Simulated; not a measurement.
**W2C(OH)2 MXene bilayer (AB) in a perpendicular field**

Aim: how the W2C(OH)2 MXene bilayer (AB) screens a field along its normal, and what the field does to its bands. A positive field points along +c.

Program: an electronic-structure code. Level of theory: plane-wave DFT, PBE-D3(BJ), built-in PAW, in the first sound run; inputs show where later runs differ. Results are calculated unless marked as measured.

### 1. Set-up

The cell holds 14 atoms: 4 H, 4 O, 4 W and 2 C. Cell: a = 3.125 Å, b = 3.125 Å, c = 62.189 Å, α = 90.0°, β = 90.0°, γ = 120.0°. Regions: layer 1: W2C(OH)2 MXene, 7 atoms (2 H, 2 O, 2 W and 1 C); layer 2: W2C(OH)2 MXene, 7 atoms (2 H, 2 O, 2 W and 1 C). Vacuum lies along c.

### 2. Relaxation

The starting cell is a guess, so the in-plane lattice and the atoms are relaxed first, with the slab cut off from its images along the normal.

Input file input.yaml:

```yaml
crystal:
  lattice:
    - [3.125408, 0.0, 0.0]
    - [-1.562704, 2.7066827252, 0.0]
    - [0.0, 0.0, 62.1887831672]
  atoms:
    - { symbol: H, position: [0.3333333333, 0.6666666667, 0.374665636] }
    - { symbol: O, position: [0.3333333333, 0.6666666667, 0.3904241049] }
    - { symbol: W, position: [0.6666666667, 0.3333333333, 0.4082567912] }
    - { symbol: C, position: [0.0, 0.0, 0.4280867776] }
    - { symbol: W, position: [0.3333333333, 0.6666666667, 0.4479167642] }
    - { symbol: O, position: [0.6666666667, 0.3333333333, 0.4657494505] }
    - { symbol: H, position: [0.6666666667, 0.3333333333, 0.4815079192] }
    - { symbol: H, position: [0.6666666667, 0.3333333333, 0.5184920808] }
    - { symbol: O, position: [0.6666666667, 0.3333333333, 0.5342505495] }
    - { symbol: W, position: [0.0, 0.0, 0.5520832358] }
    - { symbol: C, position: [0.3333333333, 0.6666666667, 0.5719132224] }
    - { symbol: W, position: [0.6666666667, 0.3333333333, 0.5917432088] }
    - { symbol: O, position: [0.0, 0.0, 0.6095758951] }
    - { symbol: H, position: [0.0, 0.0, 0.625334364] }
  periodic: [true, true, false]
kpoints:
  mp_grid: { grid: [12, 12, 1] }
hamiltonian:
  xc: pbe
  dispersion: d3bj
scf:
  occupations: { method: fermi_dirac, width: 0.05 }
  convergence: { dr2_threshold: 1.0e-09 }
relax:
  f_tol: 0.004
  max_steps: 90
  cell: {}
output:
  write_potential: true
  write_density: true
  volumetric_format: npy
```

On the command line:

```sh
$ dft run input.yaml --threads 4 --pin off --max-ram 6144MiB --backend cpu --events-out ev --progress --plain --runs-dir out
```

Numbers of over 12 decimals in the logs are rounded to 6 here.

Output:

```text
Warning: relax.cell: scf.convergence.dr2_threshold = 1e-9 eV is looser than the 2.13810370989e-10 eV advised for a relaxation that steers and ends on the stress (1e-10 eV for each atom of the cell: 14, times the square of relax.cell.stress_2d_tol = 0.05 N/m over 25.6 Å (the atoms' height at the walk's start and 5 Å past either face), 1.954e-2 GPa, over a crystal's default 0.05). What an SCF threshold leaves in a stress goes as its square root, and in the free energy as the threshold itself, and one threshold admits the most on a small cell: [figures from the program's tests cut] Set scf.convergence.dr2_threshold to 2.13810370989e-10 eV or tighter. [rest of the remark cut]
Engine: dft, x86_64-unknown-linux-gnu
Pseudopotentials: kind: paw
Pseudopotential: H, paw, valence charge 1, recommended cutoff 420 eV (normal), H.paw
Pseudopotential: O, paw, valence charge 6, recommended cutoff 420 eV (normal), O.paw
Pseudopotential: W, paw, valence charge 14, recommended cutoff 420 eV (normal), W.paw
Pseudopotential: C, paw, valence charge 4, recommended cutoff 420 eV (normal), C.paw
Functional definition: PBE
  parameter kappa = 0.804
  parameter beta = 0.066725
  exchange = pbe_x(kappa = kappa, mu = beta*pi^2/3)
  correlation = pbe_c(beta = beta)
Crystal: 14 atoms, lattice volume = 526.085 Å³
Basis set: ecut = 420 eV, 10191 PW (Γ), exchange–correlation on 48×48×864 points (8 copies of the dense FFT grid, shifted against one another)
Bands: 60, of which v1, the nominal top of the filled ones, is band 46 counted from 1 (45 counted from 0)
Symmetry: 12 space group operations
Space group: P-3m1 (ITA 164), of the structure as read, at distance tolerance 8.1e-5 Å
k-points: 19 of 144
Non-local potential: H, projectors of the file, l = 0: 2, l = 1: 1
Non-local potential: O, projectors of the file, l = 0: 2, l = 1: 2, l = 2: 1
Non-local potential: W, projectors of the file, l = 0: 3, l = 1: 2, l = 2: 2, l = 3: 1
Non-local potential: C, projectors of the file, l = 0: 2, l = 1: 2, l = 2: 1
PAW form: soft (Blöchl's): semilocal exchange-correlation on the pseudo side does not see the compensation charge
PAW one-centre angular grid: H, 110 points (default); XC on 64 Gauss nodes
PAW one-centre angular grid: O, 110 points (default); XC on 64 Gauss nodes
PAW one-centre angular grid: W, 590 points (default); XC on 64 Gauss nodes
PAW one-centre angular grid: C, 110 points (default); XC on 64 Gauss nodes
Initial density: superposition of atomic densities (neutral atoms: chi_scale 0, normalization atom), corrected by the library's trained network
Initial wavefunctions: pseudopotential atomic-orbital guess
Functional: x = pbe(κ = 0.804, μ = 0.219515), c = pbe(β = 0.066725)
SCF iter   1: F=—  HF=-44370.094128 eV  |F-HF|=—  |Δ(HF+E_count)|=         —  Δρ=7.13e-3  dr2=1.19e0  ethr=1.77e-3  ⟨swp⟩=15.2  Hψ=7805  notcnv=0  defer=16
preconditioner: auto → LDOS  [metal: Δε(μ)=0.016 eV  Ē_g=10.960 eV  σ=0.050 eV  W_gap=0.08  n_scr=40 (ndim 8)  ℏωp=12.5 eV  f_vac=0.712  D(μ)=12.02/eV (n_scr^D=40)  β→1.0]
SCF iter   2: F=—  HF=-44369.993155 eV  |F-HF|=—  |Δ(HF+E_count)|=   1.01e-1  Δρ=2.20e-3  dr2=1.01e-1  ethr=1.30e-3  ⟨swp⟩=3.4  Hψ=2103  notcnv=0  defer=34
SCF iter   3: F=—  HF=-44369.999598 eV  |F-HF|=—  |Δ(HF+E_count)|=   6.44e-3  Δρ=9.50e-4  dr2=2.99e-2  ethr=1.10e-4  ⟨swp⟩=4.0  Hψ=2663  notcnv=0  defer=34
SCF iter   4: F=—  HF=-44369.998855 eV  |F-HF|=—  |Δ(HF+E_count)|=   7.42e-4  Δρ=6.03e-4  dr2=9.22e-3  ethr=3.25e-5  ⟨swp⟩=3.6  Hψ=2422  notcnv=0  defer=34
SCF iter   5: F=—  HF=-44369.998088 eV  |F-HF|=—  |Δ(HF+E_count)|=   7.67e-4  Δρ=1.91e-4  dr2=4.60e-4  ethr=1.00e-5  ⟨swp⟩=3.9  Hψ=2455  notcnv=0  defer=34
SCF iter   6: F=—  HF=-44369.998063 eV  |F-HF|=—  |Δ(HF+E_count)|=   2.52e-5  Δρ=6.37e-5  dr2=4.44e-5  ethr=5.00e-7  ⟨swp⟩=3.7  Hψ=2634  notcnv=0  defer=34
SCF iter   7: F=—  HF=-44369.998124 eV  |F-HF|=—  |Δ(HF+E_count)|=   6.09e-5  Δρ=2.32e-5  dr2=9.12e-6  ethr=4.83e-8  ⟨swp⟩=3.6  Hψ=2391  notcnv=0  defer=34
SCF iter   8: F=—  HF=-44369.998127 eV  |F-HF|=—  |Δ(HF+E_count)|=   3.56e-6  Δρ=1.00e-5  dr2=1.66e-6  ethr=9.92e-9  ⟨swp⟩=2.6  Hψ=1812  notcnv=0  defer=34
SCF iter   9: F=—  HF=-44369.998143 eV  |F-HF|=—  |Δ(HF+E_count)|=   1.55e-5  Δρ=2.50e-6  dr2=9.28e-8  ethr=1.80e-9  ⟨swp⟩=3.1  Hψ=2005  notcnv=0  defer=34
SCF iter  10: F=—  HF=-44369.998143 eV  |F-HF|=—  |Δ(HF+E_count)|=   8.65e-8  Δρ=6.57e-7  dr2=8.20e-9  ethr=1.01e-10  ⟨swp⟩=3.3  Hψ=2321  notcnv=0  defer=34
SCF iter  11: F=—  HF=-44369.998143 eV  |F-HF|=—  |Δ(HF+E_count)|=   1.28e-8  Δρ=3.91e-7  dr2=1.77e-9  ethr=8.91e-12  ⟨swp⟩=3.7  Hψ=2526  notcnv=0  defer=34
SCF iter  12: F=-44369.998143 eV  HF=-44369.998143 eV  |F-HF|=5.38e-10  |Δ(HF+E_count)|=   2.31e-9  Δρ=2.13e-7  dr2=3.39e-10  ethr=1.09e-12  ⟨swp⟩=13.8  Hψ=9315  notcnv=0
SCF 1 converged in 12 iterations: F = -44369.998143 eV  dr2 = 3.39e-10
  greatest PAW one-centre occupation: 0.999 electrons in one spin orbital (limit 2), on the W atom at site 9 (counted from 0), in its partial waves of l = 0
relax step   1: F+E_penalty+E_count = -44369.99814284 eV  Δ(F+E_penalty+E_count) = +0.000e0 eV  max|allowed force component| = 4.142e0 eV/Å  Δτ_max = 0.0000 Å  P = -0.562 N/m  Ω = 526.085 Å³  fix = [c, alpha, beta]  reactions: c +0.000 N/m  (12 SCF iters, accepted)
Crystal: 14 atoms, lattice volume = 501.660 Å³
Basis set: ecut = 420 eV, 9759 PW (Γ), exchange–correlation on 48×48×864 points (8 copies of the dense FFT grid, shifted against one another)
Initial density: handed on by an earlier stage of this run
Initial wavefunctions: those handed on with the density
iter 1 solved again at ethr=2.01e-3 eV; its pass at ethr=3.10e-3 eV (dr2=1.85e0 eV) is discarded
SCF iter   1: F=—  HF=-44372.159662 eV  |F-HF|=—  |Δ(HF+E_count)|=         —  Δρ=2.24e-2  dr2=1.88e0  ethr=2.01e-3  ⟨swp⟩=2.4  Hψ=8216  notcnv=0
preconditioner: auto → LDOS  [metal: Δε(μ)=0.019 eV  Ē_g=10.997 eV  σ=0.050 eV  W_gap=0.10  n_scr=40 (ndim 8)  ℏωp=12.8 eV  f_vac=0.704  D(μ)=10.98/eV (n_scr^D=38)  β→1.0]
SCF iter   2: F=—  HF=-44371.861883 eV  |F-HF|=—  |Δ(HF+E_count)|=   2.98e-1  Δρ=5.58e-3  dr2=1.59e-1  ethr=2.01e-3  ⟨swp⟩=3.8  Hψ=2322  notcnv=0
SCF iter   3: F=—  HF=-44371.838924 eV  |F-HF|=—  |Δ(HF+E_count)|=   2.30e-2  Δρ=1.72e-3  dr2=2.05e-2  ethr=1.73e-4  ⟨swp⟩=4.6  Hψ=2773  notcnv=0  defer=23
SCF iter   4: F=—  HF=-44371.838733 eV  |F-HF|=—  |Δ(HF+E_count)|=   1.91e-4  Δρ=6.55e-4  dr2=2.96e-3  ethr=2.23e-5  ⟨swp⟩=3.2  Hψ=2498  notcnv=0  defer=26
[...]
relax step  11: F+E_penalty+E_count = -44372.59568797 eV  Δ(F+E_penalty+E_count) = +6.554e-5 eV  max|allowed force component| = 4.972e-4 eV/Å  Δτ_max = 0.0012 Å  P = -0.007 N/m  Ω = 451.292 Å³  energy of the carried Pulay correction = +7.819e-2 eV  fix = [c, alpha, beta]  reactions: c -0.000 N/m  (6 SCF iters, accepted)
relax step  12: F+E_penalty+E_count = -44372.55989147 eV  Δ(F+E_penalty+E_count) = +3.580e-2 eV  max|allowed force component| = 5.904e-3 eV/Å  Δτ_max = 0.0000 Å  P = -0.943 N/m  Ω = 451.292 Å³  fix = [c, alpha, beta]  reactions: c -0.000 N/m  stress off target by 9.43e-1 N/m on what of the cell is left free  SCF on the basis re-selected at this cell (its energy is not comparable with the rows above)  (6 SCF iters)
relax step  13: F+E_penalty+E_count = -44372.56251069 eV  Δ(F+E_penalty+E_count) = -2.619e-3 eV  max|allowed force component| = 1.864e-2 eV/Å  Δτ_max = 0.0064 Å  P = +0.381 N/m  Ω = 449.540 Å³  energy of the carried Pulay correction = +1.962e-3 eV  fix = [c, alpha, beta]  reactions: c +0.000 N/m  (9 SCF iters, accepted)
relax step  14: F+E_penalty+E_count = -44372.56244421 eV  Δ(F+E_penalty+E_count) = +6.648e-5 eV  max|allowed force component| = 8.036e-4 eV/Å  Δτ_max = 0.0041 Å  P = +0.008 N/m  Ω = 449.704 Å³  energy of the carried Pulay correction = +1.777e-3 eV  fix = [c, alpha, beta]  reactions: c +0.000 N/m  (8 SCF iters, accepted)
iter 1 solved again at ethr=1.09e-7 eV; its pass at ethr=3.10e-3 eV (dr2=1.00e-4 eV) is discarded
SCF iter   1: F=—  HF=-44372.560393 eV  |F-HF|=—  |Δ(HF+E_count)|=         —  Δρ=1.59e-5  dr2=1.71e-7  ethr=1.09e-7  ⟨swp⟩=7.5  Hψ=14317  notcnv=0
preconditioner: auto → LDOS  [metal: Δε(μ)=0.016 eV  Ē_g=10.737 eV  σ=0.050 eV  W_gap=0.08  n_scr=40 (ndim 8)  ℏωp=13.6 eV  f_vac=0.691  D(μ)=7.22/eV (n_scr^D=32)  β→1.0]
SCF iter   2: F=—  HF=-44372.560716 eV  |F-HF|=—  |Δ(HF+E_count)|=   3.23e-4  Δρ=4.11e-6  dr2=4.99e-8  ethr=1.86e-10  ⟨swp⟩=5.8  Hψ=4132  notcnv=0
SCF iter   3: F=—  HF=-44372.560716 eV  |F-HF|=—  |Δ(HF+E_count)|=   1.53e-8  Δρ=7.25e-7  dr2=1.06e-8  ethr=5.42e-11  ⟨swp⟩=3.1  Hψ=2215  notcnv=0
SCF iter   4: F=—  HF=-44372.560716 eV  |F-HF|=—  |Δ(HF+E_count)|=   1.11e-8  Δρ=2.87e-7  dr2=1.50e-9  ethr=1.15e-11  ⟨swp⟩=2.6  Hψ=1824  notcnv=0
SCF iter   5: F=-44372.560716 eV  HF=-44372.560716 eV  |F-HF|=4.51e-10  |Δ(HF+E_count)|=   1.24e-9  Δρ=8.46e-8  dr2=2.08e-10  ethr=1.09e-12  ⟨swp⟩=22.6  Hψ=10752  notcnv=0
SCF 15 converged in 5 iterations: F = -44372.560716 eV  dr2 = 2.08e-10
relax step  15: F+E_penalty+E_count = -44372.56071622 eV  Δ(F+E_penalty+E_count) = +1.728e-3 eV  max|allowed force component| = 9.928e-4 eV/Å  Δτ_max = 0.0000 Å  P = -0.035 N/m  Ω = 449.704 Å³  fix = [c, alpha, beta]  reactions: c -0.000 N/m  stress off target by 3.47e-2 N/m on what of the cell is left free  SCF on the basis re-selected at this cell (its energy is not comparable with the rows above)  (5 SCF iters)
basis re-selected at this cell: Δ(F+E_penalty+E_count) = +1.728e-3 eV, ΔP = -0.042 N/m vs the last step (what re-selecting the basis moved, of the pressure what is left beyond the Pulay correction that the steps carried, after the strain that the cell walked since its last selection, with what the two solves' SCF thresholds leave and, on support functions, any second-order correction that the steps lacked; it is no m [...]
WARN: The output density's exchange-correlation potential varies sharply where the density is thin. Do not read a vacuum level from v_tot or v_xc, or from such a field of the output density. On a cell that repeats whose density bears no net charge and no dipole along the vacuum's axis use v_es (v_loc + v_h of the components); under efield.dipole_correction with no amplitude use v_es + v_field, which holds any externa [...]
SCF converged after 5 iterations
Free energy (F): -44372.560716 eV
Harris-Foulkes:  -44372.560716 eV  (|F-HF|=4.51e-10)
Internal energy: -44372.501328 eV  (E = F + TS)
E sigma→0 (E₀):  -44372.531022 eV
Entropy (-TS):   -0.059388 eV (-4.242 meV/atom)
Fermi energy:    -2.480676 eV
--- Per-component energies (eV) ---
  E_band       = -2286.169684
  E_kinetic    = 2748.611349
  E_local      = -1016867.253198  (includes V_loc(G=0)·N_el)
  E_nonlocal   = 256.671419
  E_hartree    = 506867.011516
  E_xc         = -1494.333836
  E_vxc        = -1496.872758  (∫ρ·V_xc dr)
  E_paw        = -35084.772216  (= ΣΔE_a)
  E_vpaw       = -661.366360  (= ΣTr[D̂ρ^β])
  E_aug_tail   = 0.005059  (compensation charges beyond the density's cutoff)
  E_ewald      = 499204.537897
  E_disp       = -2.979317  (pairwise vdW)
  E_smearing   = -0.059388  (= −TS)
  E_closure    = -0.000000  (closes the sum)
  Σ components = -44372.560716   (vs F -44372.560716, Δ=0.00e0)
--- Forces (eV/Å), atoms counted from 1 ---
  atom   1  H     -0.00000000     0.00000000    -0.00053859
  atom   2  O      0.00000000     0.00000000    -0.00031773
  atom   3  W     -0.00000000     0.00000000    -0.00064211
  atom   4  C     -0.00000000     0.00000000    -0.00068250
  atom   5  W      0.00000000    -0.00000000     0.00009854
  atom   6  O     -0.00000000    -0.00000000    -0.00067448
  atom   7  H      0.00000000    -0.00000000     0.00099285
  atom   8  H      0.00000000     0.00000000    -0.00099285
  atom   9  O     -0.00000000     0.00000000     0.00067448
  atom  10  W      0.00000000     0.00000000    -0.00009854
  atom  11  C      0.00000000    -0.00000000     0.00068250
  atom  12  W      0.00000000    -0.00000000     0.00064211
  atom  13  O     -0.00000000    -0.00000000     0.00031773
  atom  14  H     -0.00000000    -0.00000000     0.00053859
  max |Σ_I F_I| component: 9.54e-18 eV/Å
--- 2D stress c σ (N/m, compression-positive) ---
       -0.034678       0.000000      -0.000000
        0.000000      -0.034678      -0.000000
       -0.000000      -0.000000      -0.000000
  P = ½ c Tr σ = -0.0347 N/m
--- Band table (eV; the first three rows and the last of 19) ---
  k-point 0: bands = [... 42 lower, -3.9622, -3.9622, -3.9615, -3.9615, -2.9143, -2.5294, -2.5293, -2.1549, ... 10 higher]
  k-point 1: bands = [... 42 lower, -4.2466, -4.2171, -3.7686, -3.7678, -2.9644, -2.5503, -2.4809, -2.2710, ... 10 higher]
  k-point 2: bands = [... 42 lower, -4.6816, -4.5775, -3.2155, -3.2148, -3.1565, -2.8015, -2.6236, -2.4542, ... 10 higher]
  k-point 18: bands = [... 42 lower, -2.7873, -2.7231, -2.7231, -2.5677, -2.2416, -2.2416, -1.1399, -1.1399, ... 10 higher]
  the weakly bound empty levels are not read free of the cell's end (no_gap_told)
--- Relaxed structure (13 steps of the walk, 13 accepted, 2 SCFs on fresh bases) ---
  F+E_penalty+E_count = -44372.56071622 eV   max|allowed force component| = 9.928e-4 eV/Å   (the final SCF, on the basis selected at the relaxed cell)
  cell:  # Å, volume = 449.7040 Å³
    - [2.889629, 0.0, 0]
    - [-1.444814, 2.502492, 0]
    - [0, 0, 62.1887831672]
  atoms:
    - { symbol: H, position: [0.333333, 0.666667, 0.360894] }
    - { symbol: O, position: [0.333333, 0.666667, 0.376724] }
    - { symbol: W, position: [0.666667, 0.333333, 0.400617] }
    - { symbol: C, position: [-4.2860650777249115e-17, -1.7182023000280245e-17, 0.422275] }
    - { symbol: W, position: [0.333333, 0.666667, 0.444157] }
    - { symbol: O, position: [0.666667, 0.333333, 0.467521] }
    - { symbol: H, position: [0.666667, 0.333333, 0.483623] }
    - { symbol: H, position: [0.666667, 0.333333, 0.516377] }
    - { symbol: O, position: [0.666667, 0.333333, 0.532479] }
    - { symbol: W, position: [-4.28606507772588e-17, -1.7182023000299625e-17, 0.555843] }
    - { symbol: C, position: [0.333333, 0.666667, 0.577725] }
    - { symbol: W, position: [0.666667, 0.333333, 0.599383] }
    - { symbol: O, position: [-4.286065077725966e-17, -1.718202300030067e-17, 0.623276] }
    - { symbol: H, position: [-4.2860650777259955e-17, -1.718202300030125e-17, 0.639106] }
```

It took 2.5 min on 4 threads of Intel Xeon Platinum 8488C (Sapphire Rapids), shared host; peak memory 1.4 GiB; 9.5 min of CPU time.

Step by step:

```
step  energy less that of the first step (eV)  largest force component (eV/Å)  volume (Å³)
   1                                   0.0000                          4.1418       526.09
   2                                  -1.8403                          0.9091       501.66
   3                                  -2.1552                          0.3447       488.98
   4                                  -2.3399                          1.1035       466.95
   5                                  -2.5163                          0.6781       454.04
   6                                  -2.5857                          0.3420       450.79
   7                                  -2.5931                          0.3352       451.72
   8                                  -2.5974                          0.0236       451.36
   9                                  -2.5974                          0.0163       451.38
  10                                  -2.5976                          0.0060       451.23
  11                                  -2.5975                          0.0005       451.29
 12*                                  -2.5617                          0.0059       451.29
  13                                  -2.5644                          0.0186       449.54
  14                                  -2.5643                          0.0008       449.70
 15*                                  -2.5626                          0.0010       449.70
```

Relaxation steps marked * repeat the geometry before them on a plane-wave basis chosen anew for their cell, so energy and pressure can jump there.

The run keeps the 12 symmetry operations that it works with, so distortions that break them were not tested.

```
cell as run  before  after  change
      a (Å)   3.125  2.890  -7.5 %
      b (Å)   3.125  2.890  -7.5 %
```

The atoms that moved most (Å, along periodic axes as changes of fractional coordinates times the final cell, across vacuum about the mean position):

```
atom     dx     dy      dz  length
 H14  0.000  0.000   0.856   0.856
  H1  0.000  0.000  -0.856   0.856
 O13  0.000  0.000   0.852   0.852
  O2  0.000  0.000  -0.852   0.852
  W3  0.000  0.000  -0.475   0.475
 W12  0.000  0.000   0.475   0.475
  C4  0.000  0.000  -0.361   0.361
 C11  0.000  0.000   0.361   0.361
```

Numbers from this step:

```
energy at zero smearing : -44372.5310 eV
```

The lattice constant a goes from 3.125 to 2.890 Å.

(Part 1 of 3 ends here.)

[Logs are printed without paths, hosts, clocks, repeated set-up lines and the standing remarks that a program may print on its own settings, such as how far it seeks lower states.]

[Hosts, paths, dates, database ids (printed as entryN), source tags and the programs' standing remarks are cut or masked in the printed files.]

[Maps of the electrostatic potential energy from the program leave out the sawtooth potential of an applied field or a dipole correction, so their vacuum need not be flat; planar profiles and work functions include it.]
